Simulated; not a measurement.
Below: the Eliashberg function α²F against phonon energy of Ag-Pt-Ag stack of (100) layers.

Method: DFT LDA, scalar-relativistic, plane waves, PAW. Settings: cutoff 420 eV, 9×9×1 k-mesh, Methfessel-Paxton occupations, smearing width 0.2 eV, 12×12×1 scattering mesh, 3×3×1 q-mesh. Values taken over the cell's volume include its vacuum. The program's warnings: eigensolver not converged and symmetry narrowed by fft grid. The resistivity is not converged: the component that moves most changes by 16 % between the two finest meshes at 300 K. No spin–orbit coupling, which matters for Pt. The structure is a hand-built model.

Eliashberg function α²F against phonon energy; read off at these points:

```
phonon energy (meV)     α²F  α²F tr
               0.10       0       0
               0.68  2.0e-4  2.0e-4
               1.46  0.0017  8.0e-4
               2.04  0.0034  0.0015
               2.81  0.0045  0.0024
               3.40  0.0064  0.0039
               4.17  0.0104  0.0069
               4.75  0.0148  0.0097
               5.34  0.0272  0.0135
               6.11  0.0343  0.0179
               6.69    0.04  0.0258
               7.47  0.0391  0.0267
               8.05    0.05  0.0301
               8.83   0.106  0.0449
               9.02   0.107  0.0501
               9.41   0.086  0.0573
               9.99  0.0806   0.119
              10.77   0.149   0.209
              11.16   0.172   0.236
              11.35   0.160   0.217
              12.13   0.123   0.167
              12.71   0.107   0.137
              13.49  0.0823   0.130
              14.07  0.0803   0.129
              14.84  0.0705   0.100
              15.43   0.108   0.125
              15.62   0.127   0.140
              16.01  0.0902   0.120
              16.78   0.089   0.123
              17.37  0.0958   0.126
              18.14  0.0932   0.105
              18.53   0.311   0.320
              18.73  0.0089  0.0163
              19.50  0.0121  0.0241
              20.08  0.0172  0.0313
              20.66  0.0348  0.0565
              21.44  0.0358  0.0595
              22.02  0.0494  0.0774
              22.80   0.134   0.197
              22.99   0.140   0.192
              23.38  0.0774  0.0957
              24.16  0.0652  0.0723
              24.74  0.0048  0.0051
```

**Question.** What are the main numbers here, and why do they look so?

The coupling constant from the curve is λ = 0.25; modes below 11.7 meV give half. Distinct peaks of the Eliashberg function α²F (α²F) stand at 9.02, 11.16, 15.62, 18.53 and 22.99 meV; the one at 18.5 meV is strongest. λ = 2∫α²F(ω)/ω dω weights soft modes most: the lower half of the spectrum holds 38 % of the area but 55 % of λ.

The run (DFPT phonons and electron-phonon coupling, LDA, Ag2Pt, 3 atoms, k-mesh 9×9×1, cutoff 420 eV, q-mesh 3×3×1, dense mesh 12×12×1) took 2.2 min on 8 threads of Arm Neoverse V2, shared host.

[Logs are printed without paths, hosts, clocks, repeated set-up lines and the standing remarks that a program may print on its own settings, such as how far it seeks lower states.]

[Hosts, paths, dates, database ids (printed as entryN), source tags and the programs' standing remarks are cut or masked in the printed files.]
